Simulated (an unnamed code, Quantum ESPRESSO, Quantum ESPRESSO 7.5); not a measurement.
**Complex bands of LiBr, rock salt type, lattice constant set to 5.675 Å**

How good a tunnel barrier is LiBr, rock salt type, lattice constant set to 5.675 Å?

Method: plane-wave DFT, PBE, GBRV ultrasoft pseudopotentials (cross-check by the unnamed code with PAW datasets), in Quantum ESPRESSO 7.5.

The structure was built from a prototype and need not be the compound's stable phase.

## Step 1: The structure

It takes space group Fm-3m (No. 225, cubic). The conventional cell has a = 5.675 Å, b = 5.675 Å, c = 5.675 Å, α = 90.00°, β = 90.00°, γ = 90.00°. Li has 6 Br at 2.84 Å nearest. Br has 6 Li at 2.84 Å nearest. Farther neighbours and most contacts between anions are not listed.

## Step 2: SCF with pw.x

pwcond needs a cell whose third axis lies along the current and stands perpendicular to the other two.

Contents of scf.in:

```
&control
  prefix = 'scf'
  outdir = './out'
  pseudo_dir = './pseudo'
  calculation = 'scf'
  tprnfor = .true.
/
&system
  ibrav = 0
  nat = 4
  ntyp = 2
  ecutwfc = 40
  ecutrho = 200
  occupations = 'fixed'
  nbnd = 14
/
&electrons
  conv_thr = 1e-09
  mixing_beta = 0.6
  electron_maxstep = 120
/
ATOMIC_SPECIES
  Li  6.9400  li_pbe_v1.4.uspp.F.UPF
  Br  79.9040  br_pbe_v1.4.uspp.F.UPF
CELL_PARAMETERS angstrom
  4.01283098323366 0.00000000000000 0.00000000000000
  0.00000000000000 4.01283098323366 0.00000000000000
  0.00000000000000 0.00000000000000 5.67500000000000
ATOMIC_POSITIONS crystal
  Li  0.000000000000 0.000000000000 0.000000000000
  Br  0.500000000000 0.500000000000 0.000000000000
  Li  0.500000000000 0.500000000000 0.500000000000
  Br  0.000000000000 0.000000000000 0.500000000000
K_POINTS automatic
  6 6 6 0 0 0
```

Started as:

```sh
OMP_NUM_THREADS=1 mpirun -n 2 pw.x -nk 2 -in scf.in > scf.out
```

The log of the run:

```text
Program PWSCF v.7.5 starts
[citation notice left out]

     Parallel version (MPI & OpenMP), running on       2 processor cores
     Number of MPI processes:                 2
     Threads/MPI process:                     1

     MPI processes distributed on     1 nodes
[...]
Current dimensions of program PWSCF are:
     Max number of different atomic species (ntypx) = 10
     Max number of k-points (npk) =  40000
     Max angular momentum in pseudopotentials (lmaxx) =  4
     Found identity + ( -0.5000 -0.5000 -0.5000) symmetry
     This is a supercell, fractional translations are disabled
     Message from routine setup:
     using ibrav=0 with symmetry is DISCOURAGED, use correct ibrav instead

     K-points division:     npool     =       2
     Subspace diagonalization in iterative solution of the eigenvalue problem:
     a serial algorithm will be used

     G-vector sticks info
     --------------------
     sticks:   dense  smooth     PW     G-vecs:    dense   smooth      PW
     Sum         917     741    221                29397    21063    3563

     Using Slab Decomposition

     bravais-lattice index     =            0
     lattice parameter (alat)  =       7.5832  a.u.
     unit-cell volume          =     616.6862 (a.u.)^3
     number of atoms/cell      =            4
     number of atomic types    =            2
     number of electrons       =        20.00
     number of Kohn-Sham states=           14
     kinetic-energy cutoff     =      40.0000  Ry
     charge density cutoff     =     200.0000  Ry
     scf convergence threshold =      1.0E-09
     mixing beta               =       0.6000
     number of iterations used =            8  plain     mixing
     Exchange-correlation=  SLA  PW   PBX  PBC
                           (   1   4   3   4   0   0   0)

     celldm(1)=   7.583152  celldm(2)=   0.000000  celldm(3)=   0.000000
     celldm(4)=   0.000000  celldm(5)=   0.000000  celldm(6)=   0.000000

     crystal axes: (cart. coord. in units of alat)
               a(1) = (   1.000000   0.000000   0.000000 )
               a(2) = (   0.000000   1.000000   0.000000 )
               a(3) = (   0.000000   0.000000   1.414214 )

     reciprocal axes: (cart. coord. in units 2 pi/alat)
               b(1) = (  1.000000  0.000000  0.000000 )
               b(2) = (  0.000000  1.000000  0.000000 )
               b(3) = (  0.000000  0.000000  0.707107 )

     PseudoPot. # 1 for Li read from file:
     ./pseudo/li_pbe_v1.4.uspp.F.UPF
     Pseudo is Ultrasoft, Zval =  3.0
     Generated by new atomic code, or converted to UPF format
     Using radial grid of  751 points,  5 beta functions with:
                l(1) =   0
                l(2) =   0
                l(3) =   0
                l(4) =   1
                l(5) =   1
     Q(r) pseudized with 10 coefficients,  rinner =    1.150   1.150   1.150

     PseudoPot. # 2 for Br read from file:
     ./pseudo/br_pbe_v1.4.uspp.F.UPF
     Pseudo is Ultrasoft + core correction, Zval =  7.0
     Generated by new atomic code, or converted to UPF format
     Using radial grid of  879 points,  6 beta functions with:
                l(1) =   0
                l(2) =   0
                l(3) =   1
                l(4) =   1
                l(5) =   2
                l(6) =   2
     Q(r) pseudized with  8 coefficients,  rinner =    1.100   1.100   1.100
                                                       1.100   1.100

     atomic species   valence    mass     pseudopotential
     Li                3.00     6.94000     Li( 1.00)
     Br                7.00    79.90400     Br( 1.00)

     16 Sym. Ops., with inversion, found

   Cartesian axes

     site n.     atom                  positions (alat units)
         1        Li     tau(   1) = (   0.0000000   0.0000000   0.0000000  )
         2        Br     tau(   2) = (   0.5000000   0.5000000   0.0000000  )
         3        Li     tau(   3) = (   0.5000000   0.5000000   0.7071068  )
         4        Br     tau(   4) = (   0.0000000   0.0000000   0.7071068  )

     number of k points=    40
                       cart. coord. in units 2pi/alat
        k(    1) = (   0.0000000   0.0000000   0.0000000), wk =   0.0092593
        k(    2) = (   0.0000000   0.0000000   0.1178511), wk =   0.0185185
        k(    3) = (   0.0000000   0.0000000   0.2357023), wk =   0.0185185
        k(    4) = (   0.0000000   0.0000000  -0.3535534), wk =   0.0092593
        k(    5) = (   0.0000000   0.1666667   0.0000000), wk =   0.0370370
        k(    6) = (   0.0000000   0.1666667   0.1178511), wk =   0.0740741
        k(    7) = (   0.0000000   0.1666667   0.2357023), wk =   0.0740741
        k(    8) = (   0.0000000   0.1666667  -0.3535534), wk =   0.0370370
        k(    9) = (   0.0000000   0.3333333   0.0000000), wk =   0.0370370
        k(   10) = (   0.0000000   0.3333333   0.1178511), wk =   0.0740741
[...]
k(   40) = (  -0.5000000  -0.5000000  -0.3535534), wk =   0.0092593

     Dense  grid:    29397 G-vectors     FFT dimensions: (  36,  36,  50)

     Smooth grid:    21063 G-vectors     FFT dimensions: (  32,  32,  45)

     Estimated max dynamical RAM per process >      76.61 MB

     Estimated total dynamical RAM >     146.05 MB

     Initial potential from superposition of free atoms

     starting charge      19.0985, renormalised to      20.0000
     Starting wfcs are   18 randomized atomic wfcs

     total cpu time spent up to now is        0.7 secs

     per-process dynamical memory:    35.0 Mb

     Self-consistent Calculation

     iteration #  1     ecut=    40.00 Ry     beta= 0.60
     Davidson diagonalization with overlap
     ethr =  1.00E-02,  avg # of iterations =  3.3

     Threshold (ethr) on eigenvalues was too large:
     Diagonalizing with lowered threshold

     Davidson diagonalization with overlap
     ethr =  1.82E-04,  avg # of iterations =  4.0

     total cpu time spent up to now is        2.5 secs

     total energy              =    -123.08864969 Ry
     estimated scf accuracy    <       0.03832337 Ry

     iteration #  2     ecut=    40.00 Ry     beta= 0.60
[...]
total energy              =    -123.08832541 Ry
     estimated scf accuracy    <       0.00381985 Ry

     iteration #  3     ecut=    40.00 Ry     beta= 0.60
[...]
c_bands:  1 eigenvalues not converged
[...]
total energy              =    -123.08901189 Ry
     estimated scf accuracy    <       0.00003371 Ry

     iteration #  4     ecut=    40.00 Ry     beta= 0.60
[...]
c_bands:  1 eigenvalues not converged
[...]
total energy              =    -123.08906693 Ry
     estimated scf accuracy    <       0.00000507 Ry

     iteration #  5     ecut=    40.00 Ry     beta= 0.60
[...]
total energy              =    -123.08906804 Ry
     estimated scf accuracy    <       0.00000059 Ry

     iteration #  6     ecut=    40.00 Ry     beta= 0.60
[...]
total energy              =    -123.08906823 Ry
     estimated scf accuracy    <       0.00000001 Ry

     iteration #  7     ecut=    40.00 Ry     beta= 0.60
[...]
total energy              =    -123.08906825 Ry
     estimated scf accuracy    <          7.5E-09 Ry

     iteration #  8     ecut=    40.00 Ry     beta= 0.60
[...]
End of self-consistent calculation

          k = 0.0000 0.0000 0.0000 (  2661 PWs)   bands (ev):

   -43.2902 -43.2894 -11.9125 -11.4017  -1.2435   0.2652   0.2652   1.2303
     1.2303   1.2303   5.7949   7.3297   8.4804  12.1112

          k = 0.0000 0.0000 0.1179 (  2625 PWs)   bands (ev):

   -43.2901 -43.2895 -11.8820 -11.4402  -1.1053   0.3219   0.3219   1.0021
     1.1559   1.1559   6.1442   7.4592   8.6006  11.4796

          k = 0.0000 0.0000 0.2357 (  2630 PWs)   bands (ev):

   -43.2900 -43.2896 -11.7963 -11.5419  -0.7189   0.4642   0.4816   0.4816
     0.9611   0.9611   7.0209   7.8182   8.9584  10.1916

          k = 0.0000 0.0000-0.3536 (  2662 PWs)   bands (ev):

   -43.2898 -43.2898 -11.6731 -11.6731  -0.1598  -0.1598   0.7127   0.7127
     0.7127   0.7127   7.9423   7.9423   9.4022   9.4022

          k = 0.0000 0.1667 0.0000 (  2635 PWs)   bands (ev):

   -43.2901 -43.2894 -11.8532 -11.4057  -1.0856  -0.0698   0.3772   0.6952
     1.0760   1.2342   6.4025   7.6199   9.0888  10.7885

          k = 0.0000 0.1667 0.1179 (  2635 PWs)   bands (ev):

   -43.2900 -43.2895 -11.8262 -11.4390  -1.0103   0.0448   0.4119   0.4290
     1.1705   1.1705   6.5675   7.7310   9.1632  10.9459

[...]
highest occupied, lowest unoccupied level (ev):     1.2342    5.7949

!    total energy              =    -123.08906826 Ry
     estimated scf accuracy    <          1.3E-10 Ry

     The total energy is the sum of the following terms:
     one-electron contribution =     -19.96643760 Ry
     hartree contribution      =      14.16558696 Ry
     xc contribution           =     -59.15970361 Ry
     ewald contribution        =     -58.12851400 Ry

     convergence has been achieved in   8 iterations

     Forces acting on atoms (cartesian axes, Ry/au):

     atom    1 type  1   force =     0.00000000    0.00000000    0.00000000
     atom    2 type  2   force =     0.00000000    0.00000000    0.00000000
     atom    3 type  1   force =     0.00000000    0.00000000    0.00000000
     atom    4 type  2   force =     0.00000000    0.00000000    0.00000000

     Total force =     0.000000     Total SCF correction =     0.000000

[...]
=------------------------------------------------------------------------------=
   JOB DONE.
=------------------------------------------------------------------------------=
```

Elapsed: 11 s, on 2 MPI ranks of Arm Neoverse V2, shared host; peak memory 0.22 GiB.

Read from the output:

* free energy: -1674.7121 eV
* valence top, on the run's zero: 1.234 eV
* conduction bottom, on the run's zero: 5.795 eV
* gap by band count: 4.561 eV

The run needed 8 iterations to bring the estimated error under 1e-09 Ry.

(Continued in part 2 of 3.)

[Logs are printed without paths, hosts, clocks, repeated set-up lines and the standing remarks that a program may print on its own settings, such as how far it seeks lower states.]

[Hosts, paths, dates, database ids (printed as entryN), source tags and the programs' standing remarks are cut or masked in the printed files.]

[Maps of the electrostatic potential energy from the unnamed code leave out the sawtooth potential of an applied field or a dipole correction, so their vacuum need not be flat; planar profiles and work functions include it.]
